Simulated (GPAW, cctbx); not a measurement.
## How far are the atoms of MgS from free atoms?

Aim: compute the bonding part of the density of MgS, find which reflections carry it, and see how it biases an ordinary refinement.

The structure was built from the rock-salt structure type, with a starting volume within about 10 % of a database entry's, and then relaxed; it need not be the stable form. All numbers below are calculated.

## 1. Find the equilibrium geometry

The density hangs on the geometry, so cell and atoms are relaxed first, with the symmetry held. The cutoff is set higher than for the density because stress converges slowly with plane waves.

Settings: GPAW 26.7.0, PBE, 570 eV, 5×5×5 k-points, Fermi–Dirac width 0.05 eV, BFGS to 0.03 eV/Å.

```text
cell
1.0
     0.000000000    2.633772927    2.633772927
     2.633772927    0.000000000    2.633772927
     2.633772927    2.633772927    0.000000000
Mg S
1 1
Direct
0.000000000 0.000000000 0.000000000
0.500000000 0.500000000 0.500000000
```

```console
$ OMP_NUM_THREADS=1 mpirun -n 4 gpaw python run.py > gpaw.log
```

```text
BFGS:    0       -8.587459        0.184702
BFGS:    1       -8.588691        0.153155
BFGS:    2       -8.591107        0.003277
cell  3.6961 3.6961 3.6961  60.00 60.00 60.00
volume 35.703 A^3, largest force 0.000 eV/A, largest stress 0.03 GPa
```

After 2 steps the volume has changed by -2.3 % and the energy by -0.004 eV; the largest stress left is 0.03 GPa. It took 6 s on 4 cores of INTEL(R) XEON(R) PLATINUM 8581C CPU @ 2.10GHz (Emerald Rapids) (shared host), peak memory 0.62 GiB.

Relaxed structure: Fm-3m (no. 225), a = 5.2270 Å, b = 5.2270 Å, c = 5.2270 Å, α = 90.00°, β = 90.00°, γ = 90.00°.

```
atom  mult.    x  y  z
  S1      4  1/2  0  0
 Mg1      4    0  0  0
```

## 2. The all-electron density

X-rays see the whole electron density, so the PAW density is rebuilt with its core regions. Subtracting spherical free atoms from the same code cancels the cores and leaves the deformation density Δρ, the part due to bonding.

Settings: PBE, 450 eV, 6×6×6 k-points, Fermi–Dirac width 0.05 eV; primitive cell of 2 atoms.

```console
$ OMP_NUM_THREADS=1 mpirun -n 4 gpaw python run.py > gpaw.log
```

```text
|iter:   1|       0s |   -8.886489 | -0.03 |       |
|iter:   2|       0s |   -8.821008 | -2.28 | -1.14 |
|iter:   3|       0s |   -8.566649 | -1.26 | -1.18 |
...
|iter:   6|       0s |   -8.574439c| -5.41 | -3.34 |
|iter:   7|       0s |   -8.574443c| -6.32 | -3.78 |
|iter:   8|       1s |   -8.574443c| -8.13c| -4.76c|
```

```text
grid (40, 40, 40)  electrons 28.000  moved by bonding 0.438 e
deformation density beyond 0.5 A of the nuclei: max 0.075, min -0.056 e/A^3
atom        x       y       z   Voronoi charge  moment
S 1    0.5000  0.5000  0.5000     -0.373       0.00
Mg2    0.0000  0.0000  0.0000      0.373       0.00
mean inner potential of superposed free atoms 13.629 V
total magnetic moment 0.000 muB
```

Deformation density in a plane through the shortest contact of the S atom at the origin, in 0.01 e/Å³ (clipped at ±99); x from -1.6 to 4.2 Å, y from 2.4 down to -2.4 Å:

```text
  7   2  -4   0   .   .  -4   0   6   5   .   .  -1   7   5  -1
  4   0  -4  -4  -1  -3  -5  -1   3   5   4   3   4   5   2  -2
  1  -1  -2  -2  -1  -2  -2  -1   1   3   6   7   5   2   0  -2
 -1  -1   1   3   5   4   2   0  -1  -1   1   2   1  -1  -1   0
 -2   1   4   6   6   6   4   2  -1  -4  -4  -3  -4  -3  -1   3
 -2   4   6   1   .  -1   5   5   0  -5   0   .  -2  -4   1   5
 -1   5   7   .   .   .   5   6   1  -3   .   .   .  -3   2   7
 -2   4   6   1   .  -1   5   5   0  -4   0   .  -2  -4   1   5
 -2   1   4   6   6   6   4   2  -1  -4  -4  -3  -4  -3  -1   2
 -1   0   1   4   5   4   2   0  -1  -1   1   2   1  -1  -1   0
  1  -1  -2  -2  -1  -2  -2  -1   1   3   6   7   5   2   0  -2
  4   0  -4  -4  -1  -3  -5  -1   3   5   4   3   4   5   2  -2
  7   2  -4   1   .   .  -4   0   6   5   .   .  -1   7   5  -1
```

Atoms in or within 0.15 Å of the plane: S (0.0, 0.0), Mg (2.6, 0.0) Å. Dots mark points within about 0.45 Å of a nucleus; large values next to them are atomic features.

S gains most (-0.37 e) and Mg loses most (+0.37 e), as electronegativity suggests. Such charges fall far short of formal ones, since overlapping free atoms already put density on their neighbours. Along the shortest contact from the S atom at the map's origin, S–Mg at 2.61 Å, Δρ is +0.04 e/Å³ at the midpoint and highest, +0.07, 0.90 Å from S (points within 0.5 Å of a nucleus left out): little sits at the middle, as in a polar contact, whose build-up shifts to the more electronegative atom. Point values carry grid noise of about 0.01 e/Å³. The run needed 8 iterations, 4.5 s.

## 3. Structure factors

The Fourier components of Δρ, added to those of the free atoms, give the static X-ray structure factors; the Mott–Bethe relation turns them into the Fourier components V of the potential that fast electrons feel.

```text
static structure factors of the conventional cell: F in electrons, V (Mott-Bethe) in volts
   h  k  l      d  |F| table  |F| free   |F| DFT   change   |V| free  |V| DFT  change %
   1  1  1  3.0178    11.404    11.431    12.532    1.101     1.336    1.014    -24.1
   0  2  0  2.6135    80.820    80.875    81.200    0.325     6.823    6.752     -1.0
   0  2  2  1.8480    69.382    69.350    69.068   -0.282     4.675    4.706      0.7
   1  3  1  1.5760     6.241     6.395     5.999   -0.396     0.766    0.797      4.1
   2  2  2  1.5089    62.602    62.523    62.210   -0.313     3.615    3.638      0.6
   0  4  0  1.3068    57.735    57.617    57.789    0.172     2.981    2.971     -0.3
   1  3  3  1.1992     6.847     6.914     6.783   -0.130     0.419    0.425      1.4
   0  4  2  1.1688    53.864    53.725    53.752    0.027     2.555    2.554     -0.0
   2  4  2  1.0670    50.601    50.461    50.448   -0.013     2.248    2.249      0.0
   3  3  3  1.0059     7.903     7.901     7.907    0.006     0.263    0.263     -0.1
   1  5  1  1.0059     7.903     7.901     7.950    0.049     0.263    0.261     -0.6
   0  4  4  0.9240    45.229    45.131    45.139    0.009     1.832    1.832     -0.0
```

The largest X-ray change is +1.10 e on 111, 9.6 % of |F|. For electrons V goes as (Z − F)/g², so a change of F counts against Z − F, which is small at low angle and wherever the atoms' terms cancel: |V| of 111 moves by -24.1 % (1.34 to 1.01 V) against +9.6 % in |F|. The last three rows change by 0.05 e or less, against 1.10 e at the top: the effect is concentrated at low angle. The tabulated Hartree–Fock atoms differ from the free DFT atoms by up to 0.15 e, so the choice of reference atom matters too.

## 4. The functional ladder

The same geometry is run with other functionals, to see whether the bonding signal is larger than the spread between approximations. Free atoms are LDA for LDA and PBE otherwise, meta-GGAs and hybrids keep PBE cores; hybrids take a coarser mesh, so PBE is repeated on it.

```csv
run,ΔF 111 (e),ΔF 131 (e),ΔF 020 (e),q(S) (e),moved (e),time
PBE,+1.101,-0.396,+0.325,-0.373,0.438,4.5 s
LDA,+1.057,-0.373,+0.280,-0.357,0.418,4.5 s
RPBE,+1.140,-0.450,+0.339,-0.392,0.466,4.7 s
r2SCAN,+1.183,-0.524,+0.356,-0.417,0.496,8.7 s
HSE06 4×4×4,+1.188,-0.484,+0.364,-0.411,0.484,2.2 min
PBE 4×4×4,+1.124,-0.402,+0.346,-0.380,0.447,4.6 s
PBE 300 eV,+1.096,-0.404,+0.324,-0.371,0.434,3.6 s
PBE 650 eV,+1.101,-0.396,+0.325,-0.374,0.440,5.5 s
PBE 3×3×3,+1.187,-0.417,+0.408,-0.400,0.472,4.3 s
PBE width 1.2 (unsound),+0.902,-0.330,+0.246,-0.307,0.365,4.9 s
```

At the base's settings ΔF(111) spans +1.057 to +1.183 e, a spread of 11 % of the PBE value; over the three listed reflections the spread is at most 38 %, so the sign holds and the size hangs on the functional. Like for like on the coarse mesh, ΔF(111) goes from +1.124 e (PBE) to +1.188 e (HSE06), at 29 times the time; the mesh alone moves PBE by +0.023 e. The run marked unsound (smearing far too wide) misses ΔF(111) by 0.199 e. The hybrid runs use crystal symmetry and a single coarse mesh, with no separate check of either. Times are from shared hosts.

## 5. Refining ordinary atoms against data with bonding

Routine crystallography fits spherical atoms. To see the bias, intensities are simulated from tabulated atoms plus the DFT change ΔF, so that bonding alone can misfit (1638 reflections of the full sphere, merged to the counts below, to 0.45 Å, 1 % proportional noise plus counting noise, assumed isotropic U as listed, Δρ smeared by the mean U) and refined with cctbx over different ranges.

```csv
range,data,R1,GooF,U S1 (true 0.0122),U Mg1 (true 0.0133),largest shift (Å),"Δρ max, min (e/Å³)"
all data,64,0.0048,2.91,0.0122,0.0133,0.0000,"0.08, -0.08"
"low resolution, d > 0.84",15,0.0064,5.96,0.0123,0.0133,0.0000,"0.08, -0.07"
"high order, d < 0.75",45,0.0036,1.08,0.0122,0.0133,0.0000,"0.05, -0.03"
"occupancies free, d > 0.7",22,0.0057,4.98,0.0122,0.0132,0.0000,"0.08, -0.07"
```

With all data GooF is 2.91, so the misfit of spherical atoms stands above the noise; the top residual peak lies 0.80 Å from S and 1.81 Å from Mg. No U is off by more than 3 s.u. at low resolution. Symmetry fixes every coordinate, so the shifts are zero by construction. With S1 held at 1 and the scale free, the other occupancies refine to Mg1 0.997(0.006), within three s.u. of full.

## 6. Answer

Bonding moves 0.44 e in the primitive cell of MgS and changes the structure factors of the conventional cell in the table above by at most 1.10 e (111, 9.6 %). The shortest bond, S–Mg, has Δρ = +0.04 e/Å³ at its midpoint, low for a shared bond; with the charge transfer this is a polar contact. At the base's settings ΔF(111) spans +1.057 to +1.183 e, a spread of 11 % of the PBE value; over the three listed reflections the spread is at most 38 %, so the sign holds and the size hangs on the functional. With all data GooF is 2.91, so the misfit of spherical atoms stands above the noise. Limits: static density, frozen cores, no spin–orbit coupling.

[Outputs are excerpts: Python notices, other lines and further rows are left out; steps that failed or that the build refused (PBEsol, TPSS) are not shown.]

[Logs are printed without paths, hosts, clocks, repeated set-up lines and the standing remarks that a program may print on its own settings, such as how far it seeks lower states.]
